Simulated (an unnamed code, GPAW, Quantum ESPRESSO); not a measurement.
# Cd6SeS5 (S on 83 % of the Se sites, one arrangement): spectral function in the small cell's zone, part 3 of 7

Aim: the bands of Cd6SeS5 (S on 83 % of the Se sites, one arrangement) unfolded onto the small cell's zone, to see what the second element does to them. Spin–orbit coupling is left out of the bands unless a step names it.

unnamed code, Quantum ESPRESSO 7.5 and GPAW 26.7.0; DFT, LDA, plane-wave PAW, default files, scalar-relativistic (the session's first sound run).

So far. Step 2 (Effective bands): The largest force component on a free atom is 0.029 eV/Å, so the atoms are at rest for these settings too. At the Fermi level the DOS is 0.57 states/eV a cell, a small value. Step 3 (Quantum ESPRESSO: self-consistent run): The run ends at a pressure of -6.28 GPa, with forces up to 0.034 eV/Å.

The structure was built from a prototype and need not be the compound's stable phase.

### Step 4. Projected DOS and spectra

Level of this step: DFT, LDA, plane waves, ultrasoft GBRV pseudopotentials, scalar-relativistic (Quantum ESPRESSO).

projwfc.x splits the states by atom and shell, which the spectra need, since each shell has its own cross section.

projwfc.in reads:

```
&projwfc
  prefix = 'pes'
  outdir = './tmp'
  filpdos = 'pes'
  ngauss = 0
  degauss = 0.00735
  DeltaE = 0.05
  Emin = -22.26
  Emax = 19.74
/
```

Command:

```bash
OMP_NUM_THREADS=1 mpirun -n 8 projwfc.x -in projwfc.in > projwfc.out
```

The log of the run:

```text
[banner, memory and clock lines left out]
Program PROJWFC v.7.5 starts

          URL

     ./tmp/pes.save/

     IMPORTANT: XC functional enforced from input :
     Exchange-correlation= PZ
                           (   1   1   0   0   0   0   0)
     Any further DFT definition will be discarded
     Please, verify this is what you really want

     negative rho (up, down):  1.150E-01 0.000E+00

     Gaussian broadening (read from input): ngauss,degauss=   0    0.007350

     Calling projwave ....
     one sub-group per band group will be used

     linear algebra parallelized on   4 procs

  Problem Sizes
  natomwfc =           78
  nx       =           39
  nbnd     =           68
  nkstot   =           68
  npwx     =          929
  nkb      =          216

     Atomic states used for projection
     (read from pseudopotential files):

     state #   1: atom   1 (Cd ), wfc  1 (l=2 m= 1)
     state #   2: atom   1 (Cd ), wfc  1 (l=2 m= 2)
     state #   3: atom   1 (Cd ), wfc  1 (l=2 m= 3)
     state #   4: atom   1 (Cd ), wfc  1 (l=2 m= 4)
     state #   5: atom   1 (Cd ), wfc  1 (l=2 m= 5)
     state #   6: atom   1 (Cd ), wfc  2 (l=0 m= 1)
     state #   7: atom   1 (Cd ), wfc  3 (l=1 m= 1)
     state #   8: atom   1 (Cd ), wfc  3 (l=1 m= 2)
     state #   9: atom   1 (Cd ), wfc  3 (l=1 m= 3)
     state #  10: atom   2 (Cd ), wfc  1 (l=2 m= 1)
     state #  11: atom   2 (Cd ), wfc  1 (l=2 m= 2)
     state #  12: atom   2 (Cd ), wfc  1 (l=2 m= 3)
     state #  13: atom   2 (Cd ), wfc  1 (l=2 m= 4)
     state #  14: atom   2 (Cd ), wfc  1 (l=2 m= 5)
     state #  15: atom   2 (Cd ), wfc  2 (l=0 m= 1)
     state #  16: atom   2 (Cd ), wfc  3 (l=1 m= 1)
[...]
state #  47: atom   6 (Cd ), wfc  1 (l=2 m= 2)
     state #  48: atom   6 (Cd ), wfc  1 (l=2 m= 3)
     state #  49: atom   6 (Cd ), wfc  1 (l=2 m= 4)
     state #  50: atom   6 (Cd ), wfc  1 (l=2 m= 5)
     state #  51: atom   6 (Cd ), wfc  2 (l=0 m= 1)
     state #  52: atom   6 (Cd ), wfc  3 (l=1 m= 1)
     state #  53: atom   6 (Cd ), wfc  3 (l=1 m= 2)
     state #  54: atom   6 (Cd ), wfc  3 (l=1 m= 3)
     state #  55: atom   7 (S  ), wfc  1 (l=0 m= 1)
     state #  56: atom   7 (S  ), wfc  2 (l=1 m= 1)
     state #  57: atom   7 (S  ), wfc  2 (l=1 m= 2)
     state #  58: atom   7 (S  ), wfc  2 (l=1 m= 3)
     state #  59: atom   8 (S  ), wfc  1 (l=0 m= 1)
     state #  60: atom   8 (S  ), wfc  2 (l=1 m= 1)
     state #  61: atom   8 (S  ), wfc  2 (l=1 m= 2)
     state #  62: atom   8 (S  ), wfc  2 (l=1 m= 3)
     state #  63: atom   9 (Se ), wfc  1 (l=0 m= 1)
     state #  64: atom   9 (Se ), wfc  2 (l=1 m= 1)
     state #  65: atom   9 (Se ), wfc  2 (l=1 m= 2)
     state #  66: atom   9 (Se ), wfc  2 (l=1 m= 3)
     state #  67: atom  10 (S  ), wfc  1 (l=0 m= 1)
     state #  68: atom  10 (S  ), wfc  2 (l=1 m= 1)
     state #  69: atom  10 (S  ), wfc  2 (l=1 m= 2)
     state #  70: atom  10 (S  ), wfc  2 (l=1 m= 3)
     state #  71: atom  11 (S  ), wfc  1 (l=0 m= 1)
     state #  72: atom  11 (S  ), wfc  2 (l=1 m= 1)
     state #  73: atom  11 (S  ), wfc  2 (l=1 m= 2)
     state #  74: atom  11 (S  ), wfc  2 (l=1 m= 3)
     state #  75: atom  12 (S  ), wfc  1 (l=0 m= 1)
     state #  76: atom  12 (S  ), wfc  2 (l=1 m= 1)
     state #  77: atom  12 (S  ), wfc  2 (l=1 m= 2)
     state #  78: atom  12 (S  ), wfc  2 (l=1 m= 3)

 k =   0.0000000000  0.0000000000  0.0000000000
==== e(   1) =    -5.21089 eV ====
     psi = 0.208*[#  63]+0.099*[#  55]+0.099*[#  67]+0.098*[#  71]+0.096*[#  59]
          +0.096*[#  75]+0.050*[#  15]+0.050*[#  24]+0.050*[#  33]+0.050*[#  42]
          +0.050*[#   6]+0.050*[#  51]
    |psi|^2 = 1.000
==== e(   2) =    -4.29833 eV ====
     psi = 0.549*[#  63]+0.058*[#  59]+0.058*[#  75]+0.035*[#  55]+0.035*[#  67]
          +0.031*[#  71]+0.028*[#  17]+0.028*[#  27]+0.028*[#  36]+0.028*[#  44]
          +0.026*[#   7]+0.026*[#  52]+0.011*[#   1]+0.011*[#  46]+0.007*[#  13]
          +0.007*[#  22]+0.007*[#  31]+0.007*[#  40]+0.003*[#  10]+0.003*[#  19]
          +0.003*[#  28]+0.003*[#  37]+0.002*[#   6]+0.002*[#  51]+0.001*[#  15]
          +0.001*[#  24]+0.001*[#  33]+0.001*[#  42]
    |psi|^2 = 1.000
==== e(   3) =    -4.10068 eV ====
     psi = 0.374*[#  55]+0.374*[#  67]+0.017*[#   4]+0.017*[#  49]+0.015*[#  17]
          +0.015*[#  27]+0.015*[#  36]+0.015*[#  44]+0.014*[#  16]+0.014*[#  25]
          +0.014*[#  34]+0.014*[#  43]+0.009*[#  10]+0.009*[#  19]+0.009*[#  28]
          +0.009*[#  37]+0.009*[#   8]+0.009*[#   9]+0.009*[#  53]+0.009*[#  54]
          +0.006*[#  13]+0.006*[#  22]+0.006*[#  31]+0.006*[#  40]+0.004*[#  59]
          +0.004*[#  75]
    |psi|^2 = 0.999
==== e(   4) =    -4.09612 eV ====
     psi = 0.478*[#  71]+0.138*[#  55]+0.138*[#  67]+0.018*[#   7]+0.018*[#  52]
          +0.016*[#   1]+0.016*[#  46]+0.014*[#  18]+0.014*[#  26]+0.014*[#  35]
          +0.014*[#  45]+0.012*[#  13]+0.012*[#  22]+0.012*[#  31]+0.012*[#  40]
          +0.005*[#   8]+0.005*[#   9]+0.005*[#  17]+0.005*[#  27]+0.005*[#  36]
          +0.005*[#  44]+0.005*[#  53]+0.005*[#  54]+0.005*[#  16]+0.005*[#  25]
          +0.005*[#  34]+0.005*[#  43]+0.003*[#  10]+0.003*[#  19]+0.003*[#  28]
          +0.003*[#  37]
    |psi|^2 = 0.999
==== e(   5) =    -4.09496 eV ====
     psi = 0.373*[#  59]+0.373*[#  75]+0.015*[#   8]+0.015*[#   9]+0.015*[#  53]
          +0.015*[#  54]+0.014*[#  10]+0.014*[#  19]+0.014*[#  28]+0.014*[#  37]
          +0.013*[#   4]+0.013*[#  49]+0.012*[#  18]+0.012*[#  26]+0.012*[#  35]
[...]
+0.003*[#  40]
    |psi|^2 = 0.999
==== e(   6) =    -4.06007 eV ====
     psi = 0.204*[#  59]+0.204*[#  75]+0.130*[#  71]+0.088*[#  55]+0.088*[#  67]
[...]
+0.001*[#  10]+0.001*[#  19]+0.001*[#  28]+0.001*[#  37]
    |psi|^2 = 0.999
==== e(   7) =    -0.34642 eV ====
     psi = 0.243*[#   1]+0.243*[#  46]+0.080*[#  10]+0.080*[#  19]+0.080*[#  28]
[...]
|psi|^2 = 0.999
==== e(   8) =    -0.33679 eV ====
     psi = 0.142*[#   4]+0.142*[#  49]+0.130*[#  13]+0.130*[#  22]+0.130*[#  31]
[...]
|psi|^2 = 0.999
==== e(   9) =    -0.29130 eV ====
     psi = 0.059*[#   2]+0.059*[#   3]+0.059*[#  47]+0.059*[#  48]+0.050*[#   5]
[...]
+0.001*[#  37]
    |psi|^2 = 0.999
==== e(  10) =    -0.23449 eV ====
     psi = 0.181*[#   1]+0.181*[#  46]+0.112*[#  10]+0.112*[#  19]+0.112*[#  28]
[...]
+0.002*[#  51]+0.001*[#  65]+0.001*[#  66]
    |psi|^2 = 0.999
==== e(  11) =    -0.22347 eV ====
     psi = 0.140*[#  10]+0.140*[#  19]+0.140*[#  28]+0.140*[#  37]+0.102*[#   4]
[...]
|psi|^2 = 0.999
[...]
+0.004*[#  31]+0.004*[#  40]
[...]
+0.002*[#  13]+0.002*[#  22]+0.002*[#  31]+0.002*[#  40]
[...]
+0.002*[#  48]
[...]
+0.002*[#  62]+0.002*[#  77]+0.002*[#  78]
[...]
+0.044*[#  30]+0.044*[#  38]
[...]
+0.010*[#   2]+0.010*[#   3]+0.010*[#  47]+0.010*[#  48]
[...]
+0.019*[#  22]+0.019*[#  31]+0.019*[#  40]
[...]
+0.001*[#  31]+0.001*[#  40]
[...]
+0.004*[#  10]+0.004*[#  19]+0.004*[#  28]+0.004*[#  37]
[...]
+0.006*[#  37]
[...]
+0.002*[#   7]+0.002*[#  52]
[...]
+0.006*[#  47]+0.006*[#  48]
[...]
+0.001*[#  10]+0.001*[#  19]+0.001*[#  28]+0.001*[#  37]
[...]
+0.001*[#  12]+0.001*[#  20]+0.001*[#  29]+0.001*[#  39]
[...]
+0.002*[#  39]+0.001*[#  55]+0.001*[#  67]
[...]
+0.002*[#  13]+0.002*[#  22]+0.002*[#  31]+0.002*[#  40]
[...]
+0.007*[#  35]+0.007*[#  45]
[...]
+0.003*[#  19]+0.003*[#  28]+0.003*[#  37]
[...]
+0.005*[#  31]+0.005*[#  40]
[...]
+0.003*[#  72]
[...]
+0.005*[#  18]+0.005*[#  26]+0.005*[#  35]+0.005*[#  45]
[...]
+0.002*[#  58]+0.002*[#  69]+0.002*[#  70]
[...]
+0.003*[#  31]+0.003*[#  40]+0.002*[#  56]+0.002*[#  68]
[...]
+0.011*[#  40]+0.010*[#   4]+0.010*[#  49]
[...]
+0.011*[#  28]+0.011*[#  37]+0.010*[#   1]+0.010*[#  46]
[...]
+0.051*[#  75]+0.045*[#  63]
[...]
+0.003*[#  77]+0.003*[#  78]
[...]
+0.005*[#  67]+0.003*[#  59]+0.003*[#  75]
[...]
+0.033*[#  17]+0.033*[#  27]+0.033*[#  36]+0.033*[#  44]
[...]
+0.003*[#  10]+0.003*[#  19]+0.003*[#  28]+0.003*[#  37]
[...]
+0.004*[#   1]+0.004*[#  46]
[...]
+0.001*[#  77]+0.001*[#  78]
[...]
+0.002*[#  26]+0.002*[#  35]+0.002*[#  45]
[...]
+0.070*[#  36]+0.070*[#  44]
[...]
+0.007*[#  78]
[...]
+0.016*[#  73]+0.016*[#  74]+0.015*[#  56]+0.015*[#  68]
[...]
+0.001*[#  51]+0.001*[#  65]+0.001*[#  66]
[...]
k =   0.1020620726 -0.1020620726  0.1020620726
[...]
+0.002*[#  33]+0.002*[#  37]+0.002*[#  42]
[...]
+0.003*[#  75]
[...]
+0.003*[#  43]
[...]
+0.003*[#  67]
[...]
+0.001*[#   2]+0.001*[#   3]+0.001*[#  47]+0.001*[#  48]
[...]
+0.002*[#  64]+0.001*[#  72]
[...]
+0.001*[#  51]
[...]
+0.001*[#  58]+0.001*[#  69]+0.001*[#  70]
[...]
+0.001*[#  66]
[...]
+0.003*[#  20]+0.003*[#  29]+0.003*[#  39]
[...]
+0.048*[#  20]+0.048*[#  29]+0.048*[#  39]
[...]
+0.001*[#  78]
[...]
+0.001*[#  78]
[...]
+0.001*[#  12]+0.001*[#  20]+0.001*[#  29]+0.001*[#  39]
[...]
+0.003*[#  34]+0.003*[#  43]+0.001*[#  55]+0.001*[#  67]
[...]
+0.002*[#  65]+0.002*[#  66]+0.002*[#  69]+0.002*[#  70]
[...]
+0.002*[#  77]+0.002*[#  78]
[...]
+0.001*[#  53]+0.001*[#  54]
[...]
k =   0.2041241452 -0.2041241452  0.2041241452
[...]
+0.001*[#  67]
[...]
+0.002*[#  77]+0.002*[#  78]+0.001*[#  65]+0.001*[#  66]
[...]
+0.001*[#  33]+0.001*[#  42]
[...]
+0.001*[#  14]+0.001*[#  23]+0.001*[#  32]+0.001*[#  41]
[...]
+0.001*[#  57]+0.001*[#  58]+0.001*[#  69]+0.001*[#  70]
[...]
+0.001*[#  69]+0.001*[#  70]+0.001*[#  65]+0.001*[#  66]
[...]
+0.001*[#  77]+0.001*[#  78]
[...]
+0.036*[#   1]+0.036
[... cut ...]
#  49]+0.065*[#  13]+0.065*[#  22]+0.065*[#  31]
[...]
+0.001*[#  76]
[...]
+0.002*[#  66]
[...]
+0.001*[#  15]+0.001*[#  24]+0.001*[#  33]+0.001*[#  42]
[...]
+0.001*[#  37]
[...]
+0.001*[#  52]
[...]
+0.001*[#   4]+0.001*[#  49]
[...]
+0.002*[#  66]+0.002*[#  73]+0.002*[#  74]
[...]
+0.001*[#  75]+0.001*[#   6]+0.001*[#  51]
[...]
+0.001*[#  41]
[...]
+0.001*[#  78]
[...]
+0.001*[#  69]+0.001*[#  70]
[...]
+0.003*[#  19]+0.003*[#  28]+0.003*[#  37]
[...]
+0.001*[#   1]+0.001*[#  46]
[...]
+0.006*[#  46]
[...]
+0.010*[#  49]+0.001*[#   1]+0.001*[#  46]
[...]
|psi|^2 = 0.999
==== e(  31) =     0.14750 eV ====
     psi = 0.078*[#   5]+0.078*[#  50]+0.067*[#  12]+0.067*[#  20]+0.067*[#  29]
[...]
|psi|^2 = 0.999
==== e(  32) =     0.15674 eV ====
     psi = 0.174*[#  14]+0.174*[#  23]+0.174*[#  32]+0.174*[#  41]+0.039*[#  10]
[...]
+0.002*[#  30]+0.002*[#  38]+0.001*[#  71]
    |psi|^2 = 0.999
==== e(  33) =     0.19216 eV ====
     psi = 0.107*[#  12]+0.107*[#  20]+0.107*[#  29]+0.107*[#  39]+0.071*[#  11]
[...]
|psi|^2 = 0.999
==== e(  34) =     0.20609 eV ====
     psi = 0.096*[#  12]+0.096*[#  20]+0.096*[#  29]+0.096*[#  39]+0.074*[#  11]
[...]
+0.011*[#  23]+0.011*[#  32]+0.011*[#  41]
    |psi|^2 = 1.000
==== e(  35) =     0.53568 eV ====
     psi = 0.080*[#   1]+0.080*[#  46]+0.073*[#  13]+0.073*[#  22]+0.073*[#  31]
[...]
+0.001*[#  74]+0.001*[#  77]+0.001*[#  78]
    |psi|^2 = 0.999
==== e(  36) =     0.73959 eV ====
     psi = 0.101*[#   4]+0.101*[#  49]+0.089*[#  13]+0.089*[#  22]+0.089*[#  31]
[...]
+0.022*[#  75]+0.018*[#  71]+0.017*[#  63]
    |psi|^2 = 0.999
==== e(  37) =     2.95510 eV ====
     psi = 0.056*[#   6]+0.056*[#  51]+0.051*[#  15]+0.051*[#  24]+0.051*[#  33]
[...]
+0.001*[#  35]+0.001*[#  45]
    |psi|^2 = 0.999
==== e(  38) =     3.46601 eV ====
     psi = 0.046*[#   6]+0.046*[#  51]+0.045*[#  15]+0.045*[#  24]+0.045*[#  33]
[...]
+0.036*[#  72]+0.033*[#  61]+0.033*[#  62]+0.033*[#  77]+0.033*[#  78]
          +0.032*[#  64]+0.029*[#  57]+0.029*[#  58]+0.029*[#  69]+0.029*[#  70]
          +0.027*[#  56]+0.027*[#  68]+0.014*[#  65]+0.014*[#  66]+0.013*[#  55]
          +0.013*[#  67]+0.009*[#  71]+0.008*[#  63]+0.008*[#  59]+0.008*[#  75]
          +0.006*[#  18]+0.006*[#  26]+0.006*[#  35]+0.006*[#  45]+0.004*[#   8]
          +0.004*[#   9]+0.004*[#  53]+0.004*[#  54]+0.003*[#  12]+0.003*[#  20]
          +0.003*[#  29]+0.003*[#  39]+0.003*[#   2]+0.003*[#   3]+0.003*[#  47]
          +0.003*[#  48]+0.003*[#  11]+0.003*[#  21]+0.003*[#  30]+0.003*[#  38]
          +0.002*[#  14]+0.002*[#  23]+0.002*[#  32]+0.002*[#  41]+0
```

Numbers from this step:

```yaml
share_of_occupied_states_in_no_projected_shell: 0.0015 of the occupied states in the window
dos_at_the_fermi_level: 0.6569 states/eV/cell
```

This run's widths, added to any smearing of the DOS itself: Gaussian 0.1 eV, Lorentzian 0.05 eV plus 0.05 an eV of depth. The intensity by binding energy, zero at the Fermi level; values in % of the maximum within 13 eV:

```
binding energy (eV)  21.2 eV  40.8 eV  60 eV  1486.7 eV  5950 eV
               -1.0    0.242    0.111  0.116      0.130    0.153
               -0.5    0.376    0.134  0.144      0.166    0.199
                0.0     2.33    0.332  0.400      0.556    0.718
                0.5     12.7     1.30   1.71       2.54     3.32
                1.0     13.7     1.32   1.80       2.67     3.53
                1.5     11.9     1.21   1.66       2.40     3.25
                2.0     11.5     1.18   1.61       2.39     3.44
                2.5     8.46    0.989   1.30       1.96     3.08
                3.0     6.27    0.914   1.14       1.74     2.99
                3.5     5.29    0.991   1.18       1.76     3.13
                4.0     9.79     1.76   2.10       3.21     5.91
                4.5     7.69     1.79   2.06       2.87     5.07
                5.0     3.71     1.49   1.59       1.90     2.77
                5.5     1.99     1.57   1.59       1.66     1.84
                6.0     2.71     2.53   2.54       2.58     2.69
                6.5     5.27     5.19   5.19       5.24     5.37
                7.0     17.1     17.2   17.2       17.4     17.7
                7.5     71.7     72.4   72.4       72.4     72.6
                8.0     77.8     77.1   77.2       77.2     77.2
                8.5     14.8     14.7   14.7       14.7     14.8
                9.0     4.97     4.94   4.94       5.00     5.14
                9.5     2.48     2.48   2.49       2.57     2.75
               10.0     1.49     1.52   1.53       1.65     1.93
               10.5    0.999     1.07   1.09       1.29     1.77
               11.0        -    0.895  0.941       1.38     2.39
               11.5        -     1.19   1.35       2.77     6.00
               12.0        -     1.92   2.27       5.64     13.6
               12.5        -    0.930   1.10       2.94     7.90
               13.0        -    0.475  0.540       1.23     3.13
```

Spectra as before, but with a recipe of its own (widths, and in some runs the light), which changes peak heights and what is resolved: Gaussian 0.1 eV, Lorentzian 0.05 eV plus 0.05 times the binding energy, unpolarised light, analyser at 45°, Fermi edge at 300 K; some photon energies differ too.

[end of part 3 of 7]

[Logs are printed without paths, hosts, clocks, repeated set-up lines and the standing remarks that a program may print on its own settings, such as how far it seeks lower states.]

[Hosts, paths, dates, database ids (printed as entryN), source tags and the programs' standing remarks are cut or masked in the printed files.]

[Maps of the electrostatic potential energy from the unnamed code leave out the sawtooth potential of an applied field or a dipole correction, so their vacuum need not be flat; work functions include it.]
